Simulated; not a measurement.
# The stack of 1T-SnS2 under 1T-PtSe2, shifted by a third of the diagonal under a gate, part 2 of 4

How does the stack of 1T-SnS2 under 1T-PtSe2, shifted by a third of the diagonal take up charge from its gate?

Plane-wave DFT, PBE-D3(BJ), built-in PAW.

So far. Step 2 (Relaxing the slab): The lattice constant a goes from 3.725 to 3.693 Å.

## (3) Gated layer, added electrons 0, start network

The slab is cut off from its images along the normal. A charged sheet stands for each gate, the layer takes the opposite charge, and a barrier ahead of the sheet keeps electrons from leaking to it. The uncharged case sets the zero; a dense mesh is needed because few carriers fill a small part of the zone.

The cell differs from the one that the last finished run ended in (c 45.233 → 45.528 Å).

Input file input.yaml:

```yaml
crystal:
  lattice:
    - [3.6927909325, 0.0, 0.0]
    - [-1.8463954663, 3.1980507584, 0.0]
    - [0.0, 0.0, 45.5283967191]
  atoms:
    - { symbol: S, position: [0.6666666667, 0.3333333333, 0.4074380241] }
    - { symbol: Sn, position: [0.0, 0.0, 0.4397567854] }
    - { symbol: S, position: [0.3333333333, 0.6666666667, 0.4722626076] }
    - { symbol: Se, position: [0.0, 0.0, 0.5341790822] }
    - { symbol: Pt, position: [0.3333333333, 0.6666666667, 0.5632630351] }
    - { symbol: Se, position: [0.6666666667, 0.3333333333, 0.5925619759] }
  periodic: [true, true, false]
  symmetry: { detect: true }
kpoints:
  mp_grid: { grid: [48, 48, 1] }
  band_path:
    path: [[0, 0, 0], [0.5, 0, 0], [0.33333333, 0.33333333, 0], [0, 0, 0]]
    npoints: 16
hamiltonian:
  xc: pbe
  dispersion: d3bj
scf:
  occupations: { method: fermi_dirac, width: 0.02585 }
  convergence: { dr2_threshold: 1.0e-10 }
output:
  forces: true
  eigenvalues: true
  dos: { projected: true, e_range: [-3, 3], de: 0.01 }
  write_potential: true
  write_density: true
  volumetric_format: npy
  elf: true
external_charges:
  - { charge: 0, barrier: 10, axis: 3, height: 31.478, sigma: 0.25 }
```

Command:

```bash
dft run input.yaml --threads 4 --pin off --max-ram 12288MiB --backend cpu --events-out ev --progress --plain --runs-dir out
```

Numbers of over 12 decimals in the logs are rounded to 6 here.

Output:

```text
[...]
Crystal: 6 atoms, lattice volume = 537.678 Å³
Basis set: ecut = 420 eV, 10545 PW (Γ), exchange–correlation on 50×50×640 points (8 copies of the dense FFT grid, shifted against one another)
Bands: 46, of which v1, the nominal top of the filled ones, is band 38 counted from 1 (37 counted from 0)
Symmetry: 6 space group operations
[...]
k-points: 217 of 2304 (time reversal used)
[...]
SCF iter   1: F=—  HF=-31293.707163 eV  |F-HF|=—  |Δ(HF+E_count)|=         —  Δρ=1.42e-3  dr2=1.05e-1  ethr=1.77e-3  ⟨swp⟩=18.1  Hψ=73837  notcnv=0  defer=90
[...]
SCF iter  13: F=-31293.695143 eV  HF=-31293.695143 eV  |F-HF|=3.71e-10  |Δ(HF+E_count)|=  7.64e-10  Δρ=4.31e-8  dr2=2.77e-11  ethr=1.00e-12  ⟨swp⟩=24.9  Hψ=82663  notcnv=0
SCF 1 converged in 13 iterations: F = -31293.695143 eV  dr2 = 2.77e-11
[...]
NSCF: frozen V_eff on 49 k-points
[...]
SCF converged after 13 iterations
Free energy (F): -31293.695143 eV
[...]
Internal energy: -31293.695138 eV  (E = F + TS)
E sigma→0 (E₀):  -31293.695141 eV
Entropy (-TS):   -0.000004 eV (-0.001 meV/atom)
Fermi energy:    -5.374146 eV
[...]
--- Forces (eV/Å), atoms and charges each counted from 1 ---
  atom   1  S     -0.00000000     0.00000000    -0.00088772
  atom   2  Sn    -0.00000000     0.00000000     0.00242768
  atom   3  S      0.00000000    -0.00000000    -0.00120132
  atom   4  Se     0.00000000    -0.00000000    -0.00030351
  atom   5  Pt     0.00000000    -0.00000000     0.00046272
  atom   6  Se    -0.00000000     0.00000000    -0.00105909
  external charge   1     0.00000000     0.00000000     0.00056148
  max |Σ_I F_I| component, the external charges' with the atoms': 2.55e-7 eV/Å
--- Band table (eV; the first three rows and the last of 217) ---
  k-point 0: bands = [... 34 lower, -6.9036, -6.1329, -5.7086, -5.7086, -4.1989, -2.9796, -2.7442, -2.7442, ... 4 higher]
  k-point 1: bands = [... 34 lower, -6.8956, -6.1212, -5.7111, -5.7077, -4.1795, -2.9506, -2.7819, -2.7523, ... 4 higher]
  k-point 2: bands = [... 34 lower, -6.8760, -6.0916, -5.7148, -5.7054, -4.1267, -2.8914, -2.8637, -2.7757, ... 4 higher]
  k-point 216: bands = [... 34 lower, -7.4004, -7.2179, -6.7255, -6.6865, -4.2958, -3.9637, -3.6980, -0.6991, ... 4 higher]
```

The job ended after 3.7 min (4 threads of Arm Neoverse V2, shared host; peak memory 3.5 GiB; 15 min of CPU time).

This step gave:

* gap along the path: 0.4449 eV
* smallest direct gap along the path: 1.472 eV
* gap, the smaller of path and mesh: 0.4449 eV
* potential beyond the upper barrier and gate, less the barrier, from the Fermi level: 5.313 eV

Running mean over a fixed 2.7 Å (it still follows the layers) of the planar mean; beyond a gate it holds the 10 eV model barrier. Electron's electrostatic potential energy less the Fermi level against z:

| z (Å) | electron's electrostatic potential energy less the Fermi level (eV) |
| --- | --- |
| 4 | 5.44 |
| 5 | 5.44 |
| 6 | 5.44 |
| 7 | 5.44 |
| 8 | 5.44 |
| 9 | 5.44 |
| 10 | 5.44 |
| 11 | 5.44 |
| 12 | 5.44 |
| 13 | 5.44 |
| 14 | 5.44 |
| 15 | 5.43 |
| 16 | 5.32 |
| 17 | 3.47 |
| 18 | -0.628 |
| 19 | -3.59 |
| 20 | -4.75 |
| 21 | -3.73 |
| 22 | -1.18 |
| 23 | 0.429 |
| 24 | -2.08 |
| 25 | -7.35 |
| 26 | -7.81 |
| 27 | -3.79 |
| 28 | 1.53 |
| 29 | 4.52 |
| 30 | 5.45 |
| 31 | 8.54 |
| 32 | 12.2 |
| 33 | 15.2 |
| 34 | 15.3 |
| 35 | 15.3 |
| 36 | 15.3 |
| 37 | 15.3 |
| 38 | 15.3 |
| 39 | 15.3 |
| 40 | 15.3 |
| 41 | 15.3 |

The density of states has structure finer than the step of the table below, so its rows give means over 0.2 eV, whole bins alone (the curve runs from -3 to 2.18 eV). Peaks (eV: height): -2.61: 16.2, -1.83: 15.3, -1.76: 10.1, -1.61: 10.4, -0.33: 11.5, 1.08: 16.1, 1.40: 10.1.

Density of states against energy, zero at the Fermi level of the run, which the smearing sets inside the gap; means over each step:

| energy (eV) | density of states (states/eV a cell) |
| --- | --- |
| -2.8 | 3.32 |
| -2.6 | 10.4 |
| -2.4 | 4.09 |
| -2.2 | 5.10 |
| -2.0 | 6.31 |
| -1.8 | 8.82 |
| -1.6 | 7.77 |
| -1.4 | 3.28 |
| -1.2 | 2.92 |
| -1.0 | 2.55 |
| -0.8 | 2.67 |
| -0.6 | 3.50 |
| -0.4 | 3.27 |
| -0.2 | 1.11 |
| 0.0 | 0 |
| 0.2 | 0.344 |
| 0.4 | 0.750 |
| 0.6 | 0.859 |
| 0.8 | 1.04 |
| 1.0 | 3.06 |
| 1.2 | 2.89 |
| 1.4 | 6.45 |
| 1.6 | 2.57 |
| 1.8 | 3.49 |
| 2.0 | 4.74 |

Projected DOS per atom over height of the atomic layer and energy from the Fermi level. Layers: S Sn S Se Pt Se from below.

Ten even steps from '0' (0.00 states/eV) to '9' (5.51 states/eV), each cell a mean:
```
000212
000222
000111
111211
111001
000000
000000
000000
000000
000000
000201
000102
000112
000111
000111
202111
504112
403111
303010
101040
100191
000010
```
Columns: height of the atomic layer (Å) from 18.6 to 27.0 (not evenly spaced); rows upwards: energy from the Fermi level (eV) from -2.98 to 2.17.

The electronic bands at the labelled points (eV, zero at the Fermi level of the run, which the smearing sets inside the gap):

| point | band 35 | band 36 | band 37 | band 38 | band 39 | band 40 | band 41 | band 42 |
| --- | --- | --- | --- | --- | --- | --- | --- | --- |
| Γ | -1.53 | -0.76 | -0.33 | -0.33 | 1.18 | 2.39 | 2.63 | 2.63 |
| halfway | -1.50 | -0.94 | -0.67 | -0.54 | 1.06 | 1.27 | 2.21 | 3.59 |
| M | -2.16 | -1.96 | -1.75 | -1.65 | 0.20 | 2.08 | 2.35 | 3.40 |
| halfway | -2.08 | -1.83 | -1.61 | -1.30 | 0.93 | 1.57 | 1.92 | 4.40 |
| K | -2.03 | -1.84 | -1.35 | -1.31 | 1.08 | 1.41 | 1.68 | 4.67 |
| halfway | -1.78 | -1.26 | -0.93 | -0.38 | 1.36 | 1.45 | 1.64 | 4.18 |
| Γ | -1.53 | -0.76 | -0.33 | -0.33 | 1.18 | 2.39 | 2.63 | 2.63 |

ELF in the ca plane at fractional y = 0.000, with atoms of Sn and Se within 0.2 Å of it. It is the smooth field of the valence electrons, not physical close to the nuclei.

Values, 6 rows by 16 columns, each cell a mean:
```
0.00 0.00 0.00 0.00 0.00 0.00 0.03 0.18 0.15 0.17 0.15 0.20 0.80 0.55 0.37 0.07
0.00 0.00 0.00 0.00 0.00 0.04 0.29 0.48 0.29 0.31 0.46 0.15 0.56 0.63 0.30 0.34
0.00 0.00 0.00 0.00 0.01 0.14 0.60 0.72 0.33 0.37 0.72 0.33 0.09 0.25 0.29 0.58
0.00 0.00 0.00 0.00 0.00 0.11 0.54 0.68 0.33 0.37 0.68 0.28 0.20 0.35 0.28 0.53
0.00 0.00 0.00 0.00 0.00 0.02 0.17 0.36 0.25 0.26 0.33 0.13 0.69 0.70 0.32 0.23
0.00 0.00 0.00 0.00 0.00 0.00 0.02 0.15 0.12 0.14 0.13 0.24 0.79 0.42 0.37 0.04
```
Columns run along c (16.0 Å, from fractional 0.25 to 0.60 of the cell), rows up along a (3.7 Å). Atoms in or near the plane, at fractional coordinates: Sn at (0.44, 0.00), Se at (0.53, 0.00).

Valence density in the ca plane at fractional y = 0.000, with atoms of Sn and Se within 0.2 Å of it. It is the smooth field of the valence electrons, not physical close to the nuclei.

Values in e/Å³, 6 rows by 16 columns, each cell a mean:
```
 0  0  0  0  1  6  0  0  0  9  1  0  0  0  0  0
 0  0  0  0  0  1  0  0  0  0  0  0  0  0  0  0
 0  0  0  0  0  0  0  0  0  0  0  1  0  0  0  0
 0  0  0  0  0  0  0  0  0  0  0  0  0  0  0  0
 0  0  0  0  0  1  0  0  0  1  0  0  0  0  0  0
 0  0  0  0  2  9  0  0  0 16  2  0  0  0  0  0
```
Columns run along c (16.0 Å, from fractional 0.33 to 0.68 of the cell), rows up along a (3.7 Å). Atoms in or near the plane, at fractional coordinates: Sn at (0.44, 0.00), Se at (0.53, 0.00).

Electrostatic potential energy in the ca plane at fractional y = 0.000, with atoms of Sn and Se within 0.2 Å of it. With pseudopotentials it is smooth inside the atoms' cores, unlike the true potential.

Ten even steps from '0' (-24 eV) to '9' (0 eV), each cell a mean:
```
99999999998506992278999612420589999999999999
99999999998620320578999840002788999999999999
99999999988763225788999975456778888899999999
99999999987777777777899998887666767899999999
99999999876778888767899999887555656789999999
99999999887777777777899999887656666789999999
99999999988775556778899987677777777899999999
99999999998741002688999862115788888999999999
99999999998503760378999711211689999999999999
99999999998418993268999603530489999999999999
```
Columns run along c (16.0 Å, from fractional 0.33 to 0.68 of the cell; values clipped at the 3rd and 97th percentile), rows up along a (3.7 Å). Atoms in or near the plane, at fractional coordinates: Sn at (0.44, 0.00), Se at (0.53, 0.00).

The gap, the smaller of path and mesh, is 0.445 eV.

## (4) Gated layer, added electrons 1×10¹³ per cm², start atoms

input.yaml, the sections that differ from step 3:

```yaml
total_charge: -0.01181
kpoints:
  mp_grid: { grid: [48, 48, 1] }
output:
  forces: true
  eigenvalues: true
  write_potential: true
  write_density: true
  volumetric_format: npy
external_charges:
  - { charge: 0, barrier: 10, axis: 3, height: 31.478, sigma: 0.25 }
  - { charge: 0.01181, axis: 3, height: 32.978, sigma: 0.5 }
# crystal, hamiltonian, scf: as in step 3
```

Output:

```text
[...]
Crystal: 6 atoms, lattice volume = 537.678 Å³
Basis set: ecut = 420 eV, 10545 PW (Γ), exchange–correlation on 50×50×640 points (8 copies of the dense FFT grid, shifted against one another)
Bands: 46, of which v1, the nominal top of the filled ones, is band 38 counted from 1 (37 counted from 0)
Symmetry: 6 space group operations
[...]
k-points: 217 of 2304 (time reversal used)
[...]
SCF iter   1: F=—  HF=-31295.069003 eV  |F-HF|=—  |Δ(HF+E_count)|=         —  Δρ=3.22e-2  dr2=6.42e0  ethr=3.10e-3  ⟨swp⟩=17.8  Hψ=70658  notcnv=0
[...]
SCF iter  19: F=-31293.750441 eV  HF=-31293.750441 eV  |F-HF|=1.16e-10  |Δ(HF+E_count)|=  7.28e-11  Δρ=2.78e-8  dr2=9.62e-12  ethr=1.00e-12  ⟨swp⟩=25.7  Hψ=79459  notcnv=0
SCF 1 converged in 19 iterations: F = -31293.750441 eV  dr2 = 9.62e-12
[...]
SCF converged after 19 iterations
Free energy (F): -31293.750441 eV
[...]
Internal energy: -31293.749702 eV  (E = F + TS)
E sigma→0 (E₀):  -31293.750071 eV
Entropy (-TS):   -0.000738 eV (-0.123 meV/atom)
Fermi energy:    -4.692002 eV
[...]
--- Forces (eV/Å), atoms and charges each counted from 1 ---
  atom   1  S     -0.00000000     0.00000000     0.00478279
  atom   2  Sn    -0.00000000     0.00000000    -0.01782582
  atom   3  S      0.00000000    -0.00000000     0.01224947
  atom   4  Se     0.00000000    -0.00000000    -0.00403032
  atom   5  Pt     0.00000000    -0.00000000     0.00427821
  atom   6  Se    -0.00000000     0.00000000     0.00090818
  external charge   1     0.00000000     0.00000000     0.00070579
  external charge   2     0.00000000     0.00000000    -0.00106847
  max |Σ_I F_I| component, the external charges' with the atoms': 1.67e-7 eV/Å
--- Band table (eV; the first three rows and the last of 217) ---
  k-point 0: bands = [... 34 lower, -6.4135, -5.7294, -5.3267, -5.3267, -3.7203, -2.4912, -2.3630, -2.3630, ... 4 higher]
  k-point 1: bands = [... 34 lower, -6.4056, -5.7188, -5.3285, -5.3258, -3.7007, -2.4625, -2.4004, -2.3710, ... 4 higher]
  k-point 2: bands = [... 34 lower, -6.3862, -5.6932, -5.3296, -5.3235, -3.6473, -2.5077, -2.3945, -2.3777, ... 4 higher]
  k-point 216: bands = [... 34 lower, -6.9147, -6.7539, -6.3381, -6.3081, -3.8629, -3.5795, -3.2684, -0.2222, ... 4 higher]
```

Run time: 4.1 min. Hardware: 4 threads; peak memory 3.4 GiB.

Numbers from this step:

```yaml
energy_at_zero_smearing: -31293.7501 eV
potential_beyond_the_upper_barrier_and_gate_less_the_barrier_from_the_fermi_level: 4.136 eV
```

Against the uncharged case this takes +1.18 V.

## (5) Gated layer, added electrons -1×10¹³ per cm², start atoms

input.yaml, as its differences from that of step 4:

```diff
@@ -14,3 +14,3 @@
   symmetry: { detect: true }
-total_charge: -0.01181
+total_charge: 0.01181
 kpoints:
@@ -31,2 +31,2 @@
   - { charge: 0, barrier: 10, axis: 3, height: 31.478, sigma: 0.25 }
-  - { charge: 0.01181, axis: 3, height: 32.978, sigma: 0.5 }
+  - { charge: -0.01181, axis: 3, height: 32.978, sigma: 0.5 }
```

Output:

```text
[...]
Crystal: 6 atoms, lattice volume = 537.678 Å³
Basis set: ecut = 420 eV, 10545 PW (Γ), exchange–correlation on 50×50×640 points (8 copies of the dense FFT grid, shifted against one another)
Bands: 46, of which v1, the nominal top of the filled ones, is band 38 counted from 1 (37 counted from 0)
Symmetry: 6 space group operations
[...]
k-points: 217 of 2304 (time reversal used)
[...]
--- Band table (eV; the first three rows and the last of 217) ---
  k-point 0: bands = [... 34 lower, -7.3522, -6.5617, -6.1414, -6.1414, -4.6451, -3.4278, -3.1758, -3.1758, ... 4 higher]
  k-point 1: bands = [... 34 lower, -7.3442, -6.5496, -6.1440, -6.1405, -4.6258, -3.3988, -3.2134, -3.1838, ... 4 higher]
  k-point 2: bands = [... 34 lower, -7.3246, -6.5186, -6.1479, -6.1383, -4.5732, -3.3264, -3.3083, -3.2072, ... 4 higher]
  k-point 216: bands = [... 34 lower, -7.8485, -7.6626, -7.1606, -7.1142, -4.7345, -4.3936, -4.1336, -1.1452, ... 4 higher]
[key lines of the parts left out:]
SCF converged after 16 iterations
Free energy (F): -31293.625554 eV
Fermi energy:    -5.999059 eV
```

Run time: 4.1 min. Hardware: 4 threads; peak memory 3.4 GiB.

Against the uncharged case this takes -1.07 V.

## (6) Gated layer, added electrons 3×10¹³ per cm², start atoms

input.yaml, as its differences from that of step 5:

```diff
@@ -14,3 +14,3 @@
   symmetry: { detect: true }
-total_charge: 0.01181
+total_charge: -0.035429
 kpoints:
@@ -31,2 +31,2 @@
   - { charge: 0, barrier: 10, axis: 3, height: 31.478, sigma: 0.25 }
-  - { charge: -0.01181, axis: 3, height: 32.978, sigma: 0.5 }
+  - { charge: 0.035429, axis: 3, height: 32.978, sigma: 0.5 }
```

Output:

```text
[...]
Crystal: 6 atoms, lattice volume = 537.678 Å³
Basis set: ecut = 420 eV, 10545 PW (Γ), exchange–correlation on 50×50×640 points (8 copies of the dense FFT grid, shifted against one another)
Bands: 46, of which v1, the nominal top of the filled ones, is band 38 counted from 1 (37 counted from 0)
Symmetry: 6 space group operations
[...]
k-points: 217 of 2304 (time reversal used)
[...]
--- Band table (eV; the first three rows and the last of 217) ---
  k-point 0: bands = [... 34 lower, -5.4388, -4.9261, -4.5748, -4.5748, -2.7683, -1.6123, -1.6123, -1.5201, ... 4 higher]
  k-point 1: bands = [... 34 lower, -5.4311, -4.9186, -4.5744, -4.5738, -2.7483, -1.6505, -1.6203, -1.4905, ... 4 higher]
  k-point 2: bands = [... 34 lower, -5.4122, -4.9032, -4.5714, -4.5685, -2.6938, -1.7566, -1.6437, -1.4066, ... 4 higher]
  k-point 216: bands = [... 34 lower, -5.9534, -5.8255, -5.5752, -5.5589, -3.0359, -2.8231, -2.3877, 0.7182, ... 4 higher]
[key lines of the parts left out:]
SCF converged after 16 iterations
Free energy (F): -31293.826900 eV
Fermi energy:    -3.678313 eV
```

The job ended after 4.1 min (4 threads; peak memory 3.4 GiB; 16 min of CPU time).

Against the uncharged case this takes +3.17 V.

## (7) Gated layer, added electrons -3×10¹³ per cm², start atoms

input.yaml, as its differences from that of step 6:

```diff
@@ -14,3 +14,3 @@
   symmetry: { detect: true }
-total_charge: -0.035429
+total_charge: 0.035429
 kpoints:
@@ -31,2 +31,2 @@
   - { charge: 0, barrier: 10, axis: 3, height: 31.478, sigma: 0.25 }
-  - { charge: 0.035429, axis: 3, height: 32.978, sigma: 0.5 }
+  - { charge: -0.035429, axis: 3, height: 32.978, sigma: 0.5 }
```

Output:

```text
[...]
Crystal: 6 atoms, lattice volume = 537.678 Å³
Basis set: ecut = 420 eV, 10545 PW (Γ), exchange–correlation on 50×50×640 points (8 copies of the dense FFT grid, shifted against one another)
Bands: 46, of which v1, the nominal top of the filled ones, is band 38 counted from 1 (37 counted from 0)
Symmetry: 6 space group operations
[...]
k-points: 217 of 2304 (time reversal used)
[...]
--- Band table (eV; the first three rows and the last of 217) ---
  k-point 0: bands = [... 34 lower, -8.2523, -7.4256, -7.0149, -7.0149, -5.5428, -4.3292, -4.0464, -4.0464, ... 4 higher]
  k-point 1: bands = [... 34 lower, -8.2462, -7.4128, -7.0174, -7.0140, -5.5237, -4.3001, -4.0840, -4.0545, ... 4 higher]
  k-point 2: bands = [... 34 lower, -8.2266, -7.3795, -7.0217, -7.0117, -5.4715, -4.2191, -4.1871, -4.0779, ... 4 higher]
  k-point 216: bands = [... 34 lower, -8.7498, -8.5574, -8.0381, -7.9768, -5.6188, -5.2610, -5.0102, -2.0429, ... 4 higher]
[key lines of the parts left out:]
SCF converged after 14 iterations
Free energy (F): -31293.455692 eV
Fermi energy:    -6.907758 eV
```

Run time: 3.8 min. Hardware: 4 threads; peak memory 3.4 GiB.

Against the uncharged case this takes -2.88 V.

## (8) Gated layer, added electrons 10×10¹³ per cm²

input.yaml, the sections that differ from step 7:

```yaml
total_charge: -0.118097
kpoints:
  mp_grid: { grid: [48, 48, 1] }
  band_path:
    path: [[0, 0, 0], [0.5, 0, 0], [0.33333333, 0.33333333, 0], [0, 0, 0]]
    npoints: 16
output:
  forces: true
  eigenvalues: true
  dos: { projected: true, e_range: [-3, 3], de: 0.01 }
  write_potential: true
  write_density: true
  volumetric_format: npy
  elf: true
external_charges:
  - { charge: 0, barrier: 10, axis: 3, height: 31.478, sigma: 0.25 }
  - { charge: 0.118097, axis: 3, height: 32.978, sigma: 0.5 }
# crystal, hamiltonian, scf: as in step 7
```

Output:

```text
[...]
Crystal: 6 atoms, lattice volume = 537.678 Å³
Basis set: ecut = 420 eV, 10545 PW (Γ), exchange–correlation on 50×50×640 points (8 copies of the dense FFT grid, shifted against one another)
Bands: 46, of which v1, the nominal top of the filled ones, is band 38 counted from 1 (37 counted from 0)
Symmetry: 6 space group operations
[...]
k-points: 217 of 2304 (time reversal used)
[...]
--- Band table (eV; the first three rows and the last of 217) ---
  k-point 0: bands = [... 34 lower, -2.3336, -2.1647, -1.9357, -1.9357, 0.2635, 0.7726, 1.0240, 1.0240, ... 4 higher]
  k-point 1: bands = [... 34 lower, -2.3266, -2.1694, -1.9346, -1.9254, 0.2852, 0.7759, 0.9898, 1.0159, ... 4 higher]
  k-point 2: bands = [... 34 lower, -2.3094, -2.1894, -1.9316, -1.8926, 0.3447, 0.7703, 0.9106, 0.9925, ... 4 higher]
  k-point 216: bands = [... 34 lower, -3.0189, -2.9082, -2.7954, -2.7895, -0.3438, -0.1845, 0.6101, 3.6483, ... 4 higher]
[key lines of the parts left out:]
SCF converged after 14 iterations
Free energy (F): -31293.759119 eV
Fermi energy:    -0.522320 eV
```

Wall time 4.1 min (4 threads); peak memory 3.4 GiB.

Against the uncharged case this takes +9.45 V.

[end of part 2 of 4]

[Logs are printed without paths, hosts, clocks, repeated set-up lines and the standing remarks that a program may print on its own settings, such as how far it seeks lower states.]

[Hosts, paths, dates, database ids (printed as entryN), source tags and the programs' standing remarks are cut or masked in the printed files.]

[Maps of the electrostatic potential energy from the program leave out the sawtooth potential of an applied field or a dipole correction, so their vacuum need not be flat; planar profiles and work functions include it.]
